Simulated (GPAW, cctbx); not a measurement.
## How far are the atoms of KMgF3 from free atoms?

Aim: compute the bonding part of the density of KMgF3, find which reflections carry it, and see how it biases an ordinary refinement.

The structure was built from the perovskite structure type, with a starting volume within about 10 % of a database entry's, and then relaxed; it need not be the stable form. All numbers below are calculated.

## 1. Relax the structure

The density hangs on the geometry, so cell and atoms are relaxed first, with the symmetry held. The cutoff is set higher than for the density because stress converges slowly with plane waves.

Settings: GPAW 26.7.0, PBE, 900 eV, 4×4×4 k-points, Fermi–Dirac width 0.05 eV, BFGS to 0.03 eV/Å.

```text
cell
1.0
     4.091353003    0.000000000    0.000000000
     0.000000000    4.091353003    0.000000000
     0.000000000    0.000000000    4.091353003
K Mg F
1 1 3
Direct
0.000000000 0.000000000 0.000000000
0.500000000 0.500000000 0.500000000
0.000000000 0.500000000 0.500000000
0.500000000 0.000000000 0.500000000
0.500000000 0.500000000 0.000000000
```

```console
$ OMP_NUM_THREADS=1 mpirun -n 4 gpaw python run.py > gpaw.log
```

```text
BFGS:    0      -24.703449        0.257876
BFGS:    1      -24.703677        0.246800
BFGS:    2      -24.703937        0.025988
cell  4.0218 4.0218 4.0218  90.00 90.00 90.00
volume 65.051 A^3, largest force 0.000 eV/A, largest stress 0.32 GPa
```

After 2 steps the volume has changed by -5.0 % and the energy by 0.000 eV; the largest stress left is 0.32 GPa. It took 33 s on 4 cores of Arm Neoverse N1 (shared host), peak memory 0.79 GiB.

Relaxed structure: Pm-3m (no. 221), a = 4.0218 Å, b = 4.0218 Å, c = 4.0218 Å, α = 90.00°, β = 90.00°, γ = 90.00°.

| atom | mult. | x | y | z |
| --- | --- | --- | --- | --- |
| K1 | 1 | 0 | 0 | 0 |
| Mg1 | 1 | 1/2 | 1/2 | 1/2 |
| F1 | 3 | 0 | 1/2 | 1/2 |

## 2. Density and charge transfer

X-rays see the whole electron density, so the PAW density is rebuilt with its core regions. Subtracting spherical free atoms from the same code cancels the cores and leaves the deformation density Δρ, the part due to bonding.

Settings: PBE, 550 eV, 5×5×5 k-points, Fermi–Dirac width 0.05 eV; primitive cell of 5 atoms.

```console
$ OMP_NUM_THREADS=1 mpirun -n 4 gpaw python run.py > gpaw.log
```

```text
|iter:   1|       0s |  -25.731706 | -0.03 |       |
|iter:   2|       0s |  -25.386180 | -1.75 | -1.18 |
|iter:   3|       1s |  -24.387027 | -0.53 | -1.22 |
...
|iter:   7|       3s |  -24.424064c| -5.61 | -3.43 |
|iter:   8|       4s |  -24.424067c| -6.43 | -4.03c|
|iter:   9|       5s |  -24.424067c| -7.50c| -5.03c|
```

```text
grid (48, 48, 48)  electrons 58.000  moved by bonding 1.041 e
deformation density beyond 0.5 A of the nuclei: max 0.184, min -0.074 e/A^3
atom        x       y       z   Voronoi charge  moment
K 1    0.0000  0.0000  0.0000      0.238       0.00
Mg2    0.5000  0.5000  0.5000      0.343       0.00
F 3    0.0000  0.5000  0.5000     -0.194       0.00
F 4    0.5000  0.0000  0.5000     -0.194       0.00
F 5    0.5000  0.5000  0.0000     -0.194       0.00
mean inner potential of superposed free atoms 14.165 V
total magnetic moment 0.000 muB
```

Deformation density in a plane through the shortest contact of the Mg atom at the origin, in 0.01 e/Å³ (clipped at ±99); x from -1.6 to 3.6 Å, y from 2.4 down to -2.4 Å:

```text
 -2  -1   2  11   .   .  14   3  -1  -2  -2  -2  -2   0   4  14
 -2   0   4  13   .   .  10   5   0  -2  -2  -2  -2   0   6   7
 -2  -1   2  11   7   .  13   3  -1  -2  -2  -2  -2  -1   4  14
 -1  -2  -2   2   7   8   3  -1  -2  -1   0  -1  -2  -2  -1   4
  3   0  -4  -5  -3  -3  -5  -5  -1   3   5   5   2  -2  -5  -5
 14   6  -3  -5   0   .  -3  -4   4  14   .   8  12   2  -5  -2
  2  11  -1  -1   .   .   0  -2   8  10   .   .  16   6  -3   0
 14   6  -3  -5   0   .  -3  -4   4  14   .   8  12   2  -5  -2
  3   0  -4  -5  -3  -3  -5  -5  -1   3   5   5   2  -2  -5  -5
 -1  -2  -2   2   7   8   3  -1  -2  -1   0  -1  -2  -2  -1   4
 -2  -1   2  11   7   .  13   3  -1  -2  -2  -2  -2  -1   4  14
 -2   0   4  13   .   .  10   5   0  -2  -2  -2  -2   0   6   7
 -2  -1   2  11   .   .  14   3  -1  -2  -2  -2  -2   0   4  14
```

Atoms in or within 0.15 Å of the plane: Mg (0.0, 0.0), F (2.0, 0.0), F (0.0, 2.0), F (0.0, -2.0) Å. Dots mark points within about 0.45 Å of a nucleus; large values next to them are atomic features.

F gains most (-0.19 e) and Mg loses most (+0.34 e); F is the most electronegative element, but the order of the others doesn't follow electronegativity. Such charges fall far short of formal ones, since overlapping free atoms already put density on their neighbours. Along the shortest contact from the Mg atom at the map's origin, Mg–F at 2.01 Å, Δρ is +0.03 e/Å³ at the midpoint and highest, +0.18, 1.43 Å from Mg (points within 0.5 Å of a nucleus left out): little piles up between the atoms, as in an ionic contact (the run has a band gap). At the midpoints of other shortest contacts it is -0.01 (K–F, 2.84 Å) and -0.03 (F–F, 2.84 Å) e/Å³. Point values carry grid noise of about 0.01 e/Å³. The run needed 9 iterations, 13 s.

## 3. Structure factors

The Fourier components of Δρ, added to those of the free atoms, give the static X-ray structure factors; the Mott–Bethe relation turns them into the Fourier components V of the potential that fast electrons feel.

```text
static structure factors of the conventional cell: F in electrons, V (Mott-Bethe) in volts
   h  k  l      d  |F| table  |F| free   |F| DFT   change   |V| free  |V| DFT  change %
   0  1  0  4.0218     1.923     1.905     2.063    0.158     0.108    0.072    -33.9
   0  1  1  2.8438    16.421    16.471    16.162   -0.309     3.150    3.327      5.6
   1  1  1  2.3220    24.066    23.956    24.654    0.698     3.816    3.551     -6.9
   0  2  0  2.0109    38.020    37.892    38.430    0.537     5.729    5.576     -2.7
   0  2  1  1.7986     1.595     1.526     1.656    0.130     0.108    0.079    -27.4
   1  2  1  1.6419    13.274    13.284    13.229   -0.055     1.656    1.666      0.6
   0  2  2  1.4219    29.669    29.625    29.689    0.064     4.042    4.033     -0.2
   1  2  2  1.3406     1.105     1.053     1.055    0.002     0.120    0.120     -0.2
   0  3  0  1.3406     1.105     1.053     1.169    0.116     0.120    0.105    -12.3
   0  3  1  1.2718    11.609    11.601    11.646    0.045     1.185    1.180     -0.4
   1  3  1  1.2126    13.721    13.773    13.719   -0.054     2.096    2.101      0.3
   2  2  2  1.1610    24.801    24.810    24.761   -0.049     3.152    3.157      0.1
   0  3  2  1.1154     0.481     0.456     0.488    0.032     0.135    0.133     -2.1
   1  3  2  1.0749    10.515    10.492    10.484   -0.008     0.937    0.937      0.1
```

The largest X-ray change is +0.70 e on 111, 2.9 % of |F|. For electrons V goes as (Z − F)/g², so a change of F counts against Z − F, which is small at low angle and wherever the atoms' terms cancel: |V| of 010 moves by -33.9 % (0.11 to 0.07 V) against +8.3 % in |F|. The tabulated Hartree–Fock atoms differ from the free DFT atoms by up to 0.13 e, so the choice of reference atom matters too.

## 4. The functional ladder

The same geometry is run with other functionals, to see whether the bonding signal is larger than the spread between approximations. Free atoms are LDA for LDA and PBE otherwise; meta-GGAs and hybrids keep PBE cores. Any other changed setting is in the row's label.

| run | ΔF 111 (e) | ΔF 020 (e) | ΔF 011 (e) | q(F) (e) | moved (e) | time |
| --- | --- | --- | --- | --- | --- | --- |
| PBE | +0.698 | +0.537 | -0.309 | -0.194 | 1.041 | 13 s |
| LDA | +0.634 | +0.473 | -0.299 | -0.185 | 0.960 | 12 s |
| RPBE | +0.745 | +0.584 | -0.313 | -0.200 | 1.104 | 13 s |
| r2SCAN | +0.738 | +0.585 | -0.334 | -0.207 | 1.116 | 64 s |
| PBE 300 eV | +0.564 | +0.377 | -0.284 | -0.188 | 1.427 | 9.2 s |
| PBE 750 eV | +0.699 | +0.539 | -0.310 | -0.194 | 1.041 | 17 s |
| PBE 2×2×2 | +0.700 | +0.539 | -0.310 | -0.194 | 1.043 | 11 s |
| PBE 1×1×1 (unsound) | +0.883 | +0.649 | -0.340 | -0.226 | 1.266 | 8.5 s |

At the base's settings ΔF(111) spans +0.634 to +0.745 e, a spread of 16 % of the PBE value; over the three listed reflections the spread is at most 21 %, so sign and size hold across the functionals. The run marked unsound (k-mesh far too coarse) misses ΔF(111) by 0.185 e. Times are from shared hosts.

## 5. What a spherical-atom refinement makes of it

Routine crystallography fits spherical atoms. To see the bias, intensities are simulated from tabulated atoms plus the DFT change ΔF, so that bonding alone can misfit (2944 reflections of the full sphere, merged to the counts below, to 0.45 Å, 1 % proportional noise plus counting noise, assumed isotropic U as listed, Δρ smeared by the mean U) and refined with cctbx over different ranges.

| range | data | R1 | GooF | U K1 (true 0.0045) | U Mg1 (true 0.0052) | U F1 (true 0.0056) | largest shift (Å) | Δρ max, min (e/Å³) |
| --- | --- | --- | --- | --- | --- | --- | --- | --- |
| all data | 104 | 0.0061 | 2.48 | 0.0045 | 0.0052 | 0.0055 | 0.0000 | 0.19, -0.08 |
| low resolution, d > 0.84 | 23 | 0.0095 | 4.93 | 0.0049 | 0.0054 | 0.0058 | 0.0000 | 0.13, -0.10 |
| high order, d < 0.75 | 74 | 0.0033 | 1.06 | 0.0044 | 0.0051 | 0.0054 | 0.0000 | 0.07, -0.11 |
| occupancies free, d > 0.7 | 36 | 0.0068 | 3.11 | 0.0046 | 0.0052 | 0.0065 | 0.0000 | 0.10, -0.07 |

With all data GooF is 2.48, so the misfit of spherical atoms stands above the noise; the top residual peak lies 0.00 Å from F and 2.01 Å from Mg, on the atom. No U is off by more than 3 s.u. at low resolution. Symmetry fixes every coordinate, so the shifts are zero by construction. With K1 held at 1 and the scale free, the other occupancies refine to Mg1 1.002(0.005) and F1 1.023(0.005), on sites that are all full: they absorb part of the misfit, and only ratios to the fixed site mean anything.

## 6. Answer

Bonding moves 1.04 e in the primitive cell of KMgF3 and changes the structure factors of the conventional cell in the table above by at most 0.70 e (111, 2.9 %), and among reflections above 2 % of the strongest by up to 11.0 % (030). The shortest bond, Mg–F, has Δρ = +0.03 e/Å³ at its midpoint, which with the charge transfer marks a mainly ionic contact. At the base's settings ΔF(111) spans +0.634 to +0.745 e, a spread of 16 % of the PBE value; over the three listed reflections the spread is at most 21 %, so sign and size hold across the functionals. With all data GooF is 2.48, so the misfit of spherical atoms stands above the noise. Limits: static density, frozen cores, no spin–orbit coupling.

[Outputs are excerpts: Python notices, other lines and further rows are left out; steps that failed or that the build refused (PBEsol, TPSS) are not shown.]

[Logs are printed without paths, hosts, clocks, repeated set-up lines and the standing remarks that a program may print on its own settings, such as how far it seeks lower states.]
